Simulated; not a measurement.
# GdTe in the rock-salt structure: trends of the computed U

Wanted: U for Gd in GdTe in the rock-salt structure without fitting to experiment, with its cost and its spread between recipes.

Calculated with an electronic-structure code; functionals named at each step; plane waves, U on orthogonalised atomic orbitals unless named otherwise, collinear spin, no spin–orbit coupling.

Most raw output is cut from this account.

## 1. The starting structure

It takes space group Fm-3m (No. 225, cubic). The conventional cell has a = 6.081 Å, b = 6.081 Å, c = 6.081 Å, α = 90.00°, β = 90.00°, γ = 90.00°. Nearest to Gd lie 6 Te at 3.04 Å. Nearest to Te lie 6 Gd at 3.04 Å. rocksalt prototype, lattice guessed from radii. Farther neighbours and most contacts between anions are not listed.

As a file:

```cif
data_structure
_symmetry_space_group_name_H-M 'Fm-3m'
_symmetry_Int_Tables_number 225
_cell_length_a 6.0814
_cell_length_b 6.0814
_cell_length_c 6.0814
_cell_angle_alpha 90.000
_cell_angle_beta 90.000
_cell_angle_gamma 90.000
_cell_volume 224.91
loop_
_atom_site_label
_atom_site_type_symbol
_atom_site_symmetry_multiplicity
_atom_site_Wyckoff_symbol
_atom_site_fract_x
_atom_site_fract_y
_atom_site_fract_z
_atom_site_occupancy
Gd1 Gd 4 a 0.00000 0.00000 0.00000 1
Te1 Te 4 b 0.50000 0.00000 0.00000 1
```

This cell was built for the study (rocksalt prototype, lattice guessed from radii), not taken from an experiment; the compound need not form in this structure.

The parent cell was relaxed beforehand under LDA with U = 6 eV on Gd f, ortho-atomic projectors, from parallel moments.

## 2. The reference order

The response depends on the magnetic state, so a state is chosen first, with a typed U.

3 starts were run under PBEsol with U = 5.88 eV on Gd f, ortho-atomic projectors; the lowest per atom is taken, and its run is shown. Energies are taken at zero occupation width.

File input.yaml:

```yaml
crystal:
  lattice:
    - [0.0, 3.040706635, 3.040706635]
    - [3.040706635, 0.0, 3.040706635]
    - [6.08141327, 6.08141327, 0.0]
  atoms:
    - { symbol: Gd, position: [0.0, 0.0, 0.0], spin: 7.0 }
    - { symbol: Gd, position: [0.0, 0.0, 0.5], spin: -7.0 }
    - { symbol: Te, position: [0.5, 0.5, 0.25] }
    - { symbol: Te, position: [0.5, 0.5, 0.75] }
magnetization:
  spin_polarized: true
kpoints:
  mp_grid: { grid: [8, 8, 4] }
hamiltonian:
  xc: pbesol
  hubbard:
    sites: [{ species: Gd, l: f, u_eff: 5.88 }]
    projectors: ortho-atomic
scf:
  occupations: { method: fermi_dirac, width: 0.05 }
output:
  eigenvalues: true
  write_density: true
  write_potential: true
  elf: true
  volumetric_format: npy
```

Launch:

```console
> dft run input.yaml --threads 4 --pin off --max-ram 8192MiB --backend cpu --events-out ev --progress --plain --runs-dir out
```

It took 5 s on 4 threads of Arm Neoverse V2, shared host; peak memory 0.74 GiB; 18 s of CPU time.

```csv
start,atoms,final state,energy (meV an atom)
parallel +,2,ferromagnetic,9.1
"compensated q=(0,0,1/2) +−",4,antiferromagnetic,0.0
"compensated q=(0,1/2,1/2) +−",4,antiferromagnetic,8.0
```

Spin moment in the sphere by atom:

```csv
atom,spin moment in the sphere (μB)
Gd1,7.17
Gd2,-7.17
Te3,0.00
Te4,0.00
```

Spin density of the compensated q=(0,0,1/2) +− start:

Spin density in the ac plane at fractional y = 0.000, with atoms of Gd within 0.2 Å of it.

Ten even steps from '0' (-13 e/Å³) to '9' (13 e/Å³), each cell a mean:
```
98555555555556
56555555555555
55555555555555
55555555555555
55555555444455
55555554444444
44555554444444
44445444444444
44444444444444
44444444444444
34444444444432
02444444444430
01444444444443
43444444444444
44444444444444
44444444444444
44444444555544
44444445555555
55444445555555
55554555555555
55555555555555
55555555555555
65555555555567
97555555555569
```
Columns run along a (4.3 Å), rows up along c (8.6 Å). Atoms in or near the plane, at fractional coordinates: Gd at (0.00, 0.00), Gd at (0.00, 0.50).

## 3. LDA, q-mesh 2×2×1

U mends what the functional lacks, so it depends on the functional.

File input.yaml:

```yaml
crystal:
  lattice:
    - [0.0, 3.040706635, 3.040706635]
    - [3.040706635, 0.0, 3.040706635]
    - [6.08141327, 6.08141327, 0.0]
  atoms:
    - { symbol: Gd, position: [0.0, 0.0, 0.0], spin: 7.9 }
    - { symbol: Gd, position: [0.0, 0.0, 0.5], spin: -7.9 }
    - { symbol: Te, position: [0.5, 0.5, 0.25] }
    - { symbol: Te, position: [0.5, 0.5, 0.75] }
magnetization:
  spin_polarized: true
kpoints:
  mp_grid: { grid: [6, 6, 3] }
hamiltonian:
  xc: lda
  hubbard:
    sites: [{ species: Gd, l: f, u_eff: linear-response }]
    projectors: ortho-atomic
    lr: { qmesh: [2, 2, 1] }
scf:
  occupations: { method: fermi_dirac, width: 0.05 }
output:
  eigenvalues: true
```

Wall time 40 s (4 threads); peak memory 1.1 GiB.

The response of each shell:

```csv
site,electrons,χ₀ (1/eV),χ (1/eV),U (eV)
Gd1,7.291,-1.065,-0.1689,4.95
Gd2,7.291,-1.065,-0.1689,4.95
```

For Gd1 the on-site elements alone give 1/χ₀ − 1/χ = 4.98 eV, the inverses of the full matrices 4.88 eV, and the program reports 4.95 eV, after an interpolation towards a dense mesh that it makes on unshifted meshes and on single cells of several shells. The state, moments and gap printed next belong to the closing SCF at this U.

This step gave:

| Quantity | Value |
| --- | --- |
| magnetization | 0 μB |
| final state | antiferromagnetic |
| largest moment | 7.138 μB |

U on Gd is 4.95 eV.

## 4. PBE, q-mesh 2×2×1, isotropic strain to volume × 0.92

A change of volume alters both the overlap and the screening, so U need not stay put.

The cell differs from that of the last finished run.

input.yaml, as its differences from that of step 3:

```diff
@@ -2,5 +2,5 @@
   lattice:
-    - [0.0, 3.040706635, 3.040706635]
-    - [3.040706635, 0.0, 3.040706635]
-    - [6.08141327, 6.08141327, 0.0]
+    - [0.0, 2.957357297, 2.957357297]
+    - [2.957357297, 0.0, 2.957357297]
+    - [5.914714594, 5.914714594, 0.0]
   atoms:
@@ -15,3 +15,3 @@
 hamiltonian:
-  xc: lda
+  xc: pbe
   hubbard:
```

Elapsed: 37 s, on 4 threads; peak memory 1 GiB.

Site by site:

```csv
site,electrons,χ₀ (1/eV),χ (1/eV),U (eV)
Gd1,7.246,-0.5624,-0.1550,4.64
Gd2,7.246,-0.5624,-0.1550,4.64
```

For Gd1 the on-site elements alone give 1/χ₀ − 1/χ = 4.67 eV, the inverses of the full matrices 4.59 eV, and the program reports 4.64 eV, after an interpolation towards a dense mesh that it makes on unshifted meshes and on single cells of several shells. The state, moments and gap printed next belong to the closing SCF at this U.

This step gave:

* magnetization: 0 μB
* final state: antiferromagnetic
* largest moment: 7.121 μB

U on Gd is 4.64 eV. No earlier run differs from this one in a single respect, so no shift is read off.

## 5. PBE, q-mesh 2×2×1, 0.25 electrons a magnetic atom

Added charge changes the screening, and the filling of the shell where it goes there.

input.yaml, the sections that differ from step 4:

```yaml
crystal:
  lattice:
    - [0.0, 3.040706635, 3.040706635]
    - [3.040706635, 0.0, 3.040706635]
    - [6.08141327, 6.08141327, 0.0]
  atoms:
    - { symbol: Gd, position: [0.0, 0.0, 0.0], spin: 7.9 }
    - { symbol: Gd, position: [0.0, 0.0, 0.5], spin: -7.9 }
    - { symbol: Te, position: [0.5, 0.5, 0.25] }
    - { symbol: Te, position: [0.5, 0.5, 0.75] }
total_charge: -0.5
scf:
  occupations: { method: fermi_dirac, width: 0.1 }
# magnetization, kpoints, hamiltonian, output: as in step 4
```

It took 50 s on 4 threads; peak memory 1.1 GiB; 3.2 min of CPU time.

Site by site:

```csv
site,electrons,χ₀ (1/eV),χ (1/eV),U (eV)
Gd1,7.316,-1.154,-0.1765,4.77
Gd2,7.316,-1.154,-0.1765,4.77
```

For Gd1 the on-site elements alone give 1/χ₀ − 1/χ = 4.80 eV, the inverses of the full matrices 4.70 eV, and the program reports 4.77 eV, after an interpolation towards a dense mesh that it makes on unshifted meshes and on single cells of several shells. The state, moments and gap printed next belong to the closing SCF at this U.

This step gave:

* magnetization: 0 μB
* final state: antiferromagnetic
* largest moment: 7.212 μB

U on Gd is 4.77 eV. No earlier run differs from this one in a single respect, so no shift is read off.

## 6. PBE, q-mesh 2×2×1, parallel moments

The response belongs to the state on which it is measured, so another spin state can give another U.

input.yaml, the sections that differ from step 5:

```yaml
crystal:
  lattice:
    - [0.0, 3.040706635, 3.040706635]
    - [3.040706635, 0.0, 3.040706635]
    - [6.08141327, 6.08141327, 0.0]
  atoms:
    - { symbol: Gd, position: [0.0, 0.0, 0.0], spin: 7.9 }
    - { symbol: Gd, position: [0.0, 0.0, 0.5], spin: 7.9 }
    - { symbol: Te, position: [0.5, 0.5, 0.25] }
    - { symbol: Te, position: [0.5, 0.5, 0.75] }
scf:
  occupations: { method: fermi_dirac, width: 0.05 }
# magnetization, kpoints, hamiltonian, output: as in step 5
# total_charge: removed
```

The job ended after 46 s (4 threads; peak memory 1.1 GiB; 3 min of CPU time).

Site by site:

```csv
site,electrons,χ₀ (1/eV),χ (1/eV),U (eV)
Gd1 and 1 alike,7.275,-0.9641,-0.1692,4.85
```

For Gd1 the on-site elements alone give 1/χ₀ − 1/χ = 4.87 eV, the inverses of the full matrices 4.79 eV, and the program reports 4.85 eV, after an interpolation towards a dense mesh that it makes on unshifted meshes and on single cells of several shells. The state, moments and gap printed next belong to the closing SCF at this U.

Read from the output:

| Property | Result |
| --- | --- |
| magnetization | 14.46 μB |
| final state | ferromagnetic |
| largest moment | 7.107 μB |

U on Gd is 4.85 eV. No earlier run differs from this one in a single respect, so no shift is read off.

## 7. PBE, q-mesh 2×2×1, from U = 3 eV

The response is now measured on a state that already has a U. Where the value that comes out equals the one put in, U is self-consistent.

input.yaml, the sections that differ from step 6:

```yaml
crystal:
  lattice:
    - [0.0, 3.040706635, 3.040706635]
    - [3.040706635, 0.0, 3.040706635]
    - [6.08141327, 6.08141327, 0.0]
  atoms:
    - { symbol: Gd, position: [0.0, 0.0, 0.0], spin: 7.9 }
    - { symbol: Gd, position: [0.0, 0.0, 0.5], spin: -7.9 }
    - { symbol: Te, position: [0.5, 0.5, 0.25] }
    - { symbol: Te, position: [0.5, 0.5, 0.75] }
hamiltonian:
  xc: pbe
  hubbard:
    sites: [{ species: Gd, l: f, u_eff: linear-response, starting_u: 3.0 }]
    projectors: ortho-atomic
    lr: { qmesh: [2, 2, 1] }
# magnetization, kpoints, scf, output: as in step 6
```

Wall time 37 s (4 threads); peak memory 1.1 GiB.

Bare and screened response, and U:

```csv
site,electrons,χ₀ (1/eV),χ (1/eV),U (eV)
Gd1,7.091,-0.1198,-0.08308,3.68
Gd2,7.091,-0.1198,-0.08308,3.68
```

For Gd1 the on-site elements alone give 1/χ₀ − 1/χ = 3.69 eV, the inverses of the full matrices 3.66 eV, and the program reports 3.68 eV, after an interpolation towards a dense mesh that it makes on unshifted meshes and on single cells of several shells. The state, moments and gap printed next belong to the closing SCF at this U.

Numbers from this step:

| Property | Result |
| --- | --- |
| magnetization | 0 μB |
| final state | antiferromagnetic |
| largest moment | 7.132 μB |

U on Gd is 3.68 eV. No earlier run differs from this one in a single respect, so no shift is read off.

## 8. PBE, q-mesh 2×2×1, isotropic strain to volume × 0.96

The cell differs from that of the last finished run.

input.yaml, the sections that differ from step 7:

```yaml
crystal:
  lattice:
    - [0.0, 2.9996109671, 2.9996109671]
    - [2.9996109671, 0.0, 2.9996109671]
    - [5.9992219342, 5.9992219342, 0.0]
  atoms:
    - { symbol: Gd, position: [0.0, 0.0, 0.0], spin: 7.9 }
    - { symbol: Gd, position: [0.0, 0.0, 0.5], spin: -7.9 }
    - { symbol: Te, position: [0.5, 0.5, 0.25] }
    - { symbol: Te, position: [0.5, 0.5, 0.75] }
hamiltonian:
  xc: pbe
  hubbard:
    sites: [{ species: Gd, l: f, u_eff: linear-response }]
    projectors: ortho-atomic
    lr: { qmesh: [2, 2, 1] }
# magnetization, kpoints, scf, output: as in step 7
```

The job ended after 37 s (4 threads; peak memory 1.1 GiB).

Site by site:

```csv
site,electrons,χ₀ (1/eV),χ (1/eV),U (eV)
Gd1,7.254,-0.6852,-0.1611,4.72
Gd2,7.254,-0.6852,-0.1611,4.72
```

For Gd1 the on-site elements alone give 1/χ₀ − 1/χ = 4.75 eV, the inverses of the full matrices 4.67 eV, and the program reports 4.72 eV, after an interpolation towards a dense mesh that it makes on unshifted meshes and on single cells of several shells. The state, moments and gap printed next belong to the closing SCF at this U.

Numbers from this step:

| Property | Result |
| --- | --- |
| magnetization | 0 μB |
| final state | antiferromagnetic |
| largest moment | 7.141 μB |

U on Gd is 4.72 eV here against 4.64 eV (+2 %) in the run that differs in the volume alone (PBE, q-mesh 2×2×1, isotropic strain to volume × 0.92), at 1.0 times its CPU time.

## 9. PBE, q-mesh 2×2×1, from U = 4.5 eV

input.yaml, the sections that differ from step 8:

```yaml
crystal:
  lattice:
    - [0.0, 3.040706635, 3.040706635]
    - [3.040706635, 0.0, 3.040706635]
    - [6.08141327, 6.08141327, 0.0]
  atoms:
    - { symbol: Gd, position: [0.0, 0.0, 0.0], spin: 7.9 }
    - { symbol: Gd, position: [0.0, 0.0, 0.5], spin: -7.9 }
    - { symbol: Te, position: [0.5, 0.5, 0.25] }
    - { symbol: Te, position: [0.5, 0.5, 0.75] }
hamiltonian:
  xc: pbe
  hubbard:
    sites: [{ species: Gd, l: f, u_eff: linear-response, starting_u: 4.5 }]
    projectors: ortho-atomic
    lr: { qmesh: [2, 2, 1] }
# magnetization, kpoints, scf, output: as in step 8
```

Run time: 31 s. Hardware: 4 threads; peak memory 1.1 GiB.

The response of each shell:

```csv
site,electrons,χ₀ (1/eV),χ (1/eV),U (eV)
Gd1,7.051,-0.04476,-0.04007,2.61
Gd2,7.051,-0.04476,-0.04007,2.61
```

For Gd1 the on-site elements alone give 1/χ₀ − 1/χ = 2.62 eV, the inverses of the full matrices 2.61 eV, and the program reports 2.61 eV. The state, moments and gap printed next belong to the closing SCF at this U.

Read from the output:

```yaml
magnetization: 0 μB
final_state: antiferromagnetic
largest_moment: 7.084 μB
```

U on Gd is 2.61 eV here against 3.68 eV (-29 %) in the run that differs in the starting U alone (PBE, q-mesh 2×2×1, from U = 3 eV), at 0.84 times its CPU time.

## 10. PBE, q-mesh 2×2×1, from U = 6 eV

input.yaml, as its differences from that of step 9:

```diff
@@ -17,3 +17,3 @@
   hubbard:
-    sites: [{ species: Gd, l: f, u_eff: linear-response, starting_u: 4.5 }]
+    sites: [{ species: Gd, l: f, u_eff: linear-response, starting_u: 6.0 }]
     projectors: ortho-atomic
```

Run time: 32 s. Hardware: 4 threads; peak memory 1.1 GiB; 2 min of CPU time.

Site by site:

```csv
site,electrons,χ₀ (1/eV),χ (1/eV),U (eV)
Gd1,7.031,-0.02064,-0.02003,1.49
Gd2,7.031,-0.02064,-0.02003,1.49
```

For Gd1 the on-site elements alone give 1/χ₀ − 1/χ = 1.49 eV, the inverses of the full matrices 1.48 eV, and the program reports 1.49 eV. The state, moments and gap printed next belong to the closing SCF at this U.

Read from the output:

```yaml
magnetization: 0 μB
final_state: antiferromagnetic
largest_moment: 7.009 μB
```

U on Gd is 1.49 eV here against 2.61 eV (-43 %) in the run that differs in the starting U alone (PBE, q-mesh 2×2×1, from U = 4.5 eV), at 1.0 times its CPU time.

## 11. PBE, q-mesh 2×2×1, isotropic strain to volume × 1.08

The cell differs from that of the last finished run.

input.yaml, the sections that differ from step 10:

```yaml
crystal:
  lattice:
    - [0.0, 3.1197211241, 3.1197211241]
    - [3.1197211241, 0.0, 3.1197211241]
    - [6.2394422481, 6.2394422481, 0.0]
  atoms:
    - { symbol: Gd, position: [0.0, 0.0, 0.0], spin: 7.9 }
    - { symbol: Gd, position: [0.0, 0.0, 0.5], spin: -7.9 }
    - { symbol: Te, position: [0.5, 0.5, 0.25] }
    - { symbol: Te, position: [0.5, 0.5, 0.75] }
hamiltonian:
  xc: pbe
  hubbard:
    sites: [{ species: Gd, l: f, u_eff: linear-response }]
    projectors: ortho-atomic
    lr: { qmesh: [2, 2, 1] }
# magnetization, kpoints, scf, output: as in step 10
```

Wall time 46 s (4 threads); peak memory 1.2 GiB.

Site by site:

```csv
site,electrons,χ₀ (1/eV),χ (1/eV),U (eV)
Gd1,7.285,-1.255,-0.1738,4.93
Gd2,7.285,-1.255,-0.1738,4.93
```

For Gd1 the on-site elements alone give 1/χ₀ − 1/χ = 4.96 eV, the inverses of the full matrices 4.86 eV, and the program reports 4.93 eV, after an interpolation towards a dense mesh that it makes on unshifted meshes and on single cells of several shells. The state, moments and gap printed next belong to the closing SCF at this U.

This step gave:

```yaml
magnetization: 0 μB
final_state: antiferromagnetic
largest_moment: 7.201 μB
```

U on Gd is 4.93 eV here against 4.72 eV (+4 %) in the run that differs in the volume alone (PBE, q-mesh 2×2×1, isotropic strain to volume × 0.96), at 1.3 times its CPU time.

## 12. PBE, q-mesh 2×2×1, isotropic strain to volume × 1.04

The cell differs from that of the last finished run.

input.yaml, as its differences from that of step 11:

```diff
@@ -2,5 +2,5 @@
   lattice:
-    - [0.0, 3.1197211241, 3.1197211241]
-    - [3.1197211241, 0.0, 3.1197211241]
-    - [6.2394422481, 6.2394422481, 0.0]
+    - [0.0, 3.0807205215, 3.0807205215]
+    - [3.0807205215, 0.0, 3.0807205215]
+    - [6.161441043, 6.161441043, 0.0]
   atoms:
```

Elapsed: 40 s, on 4 threads; peak memory 1.1 GiB.

Bare and screened response, and U:

```csv
site,electrons,χ₀ (1/eV),χ (1/eV),U (eV)
Gd1,7.273,-1.033,-0.1705,4.87
Gd2,7.273,-1.033,-0.1705,4.87
```

For Gd1 the on-site elements alone give 1/χ₀ − 1/χ = 4.90 eV, the inverses of the full matrices 4.80 eV, and the program reports 4.87 eV, after an interpolation towards a dense mesh that it makes on unshifted meshes and on single cells of several shells. The state, moments and gap printed next belong to the closing SCF at this U.

Read from the output:

* magnetization: 0 μB
* final state: antiferromagnetic
* largest moment: 7.181 μB

U on Gd is 4.87 eV here against 4.93 eV (-1 %) in the run that differs in the volume alone (PBE, q-mesh 2×2×1, isotropic strain to volume × 1.08), at 0.87 times its CPU time.

(Continued in part 2 of 2.)

[Logs and program files are shortened in this print: banners, set-up blocks, solver, clock and traceback lines can be left out without a mark of their own.]

[Logs are printed without paths, hosts, clocks, repeated set-up lines and the standing remarks that a program may print on its own settings, such as how far it seeks lower states.]

[Hosts, paths, dates, database ids (printed as entryN), source tags and the programs' standing remarks are cut or masked in the printed files.]

[Where a cell is said to come from a database of computed structures, the database is the Materials Project.]
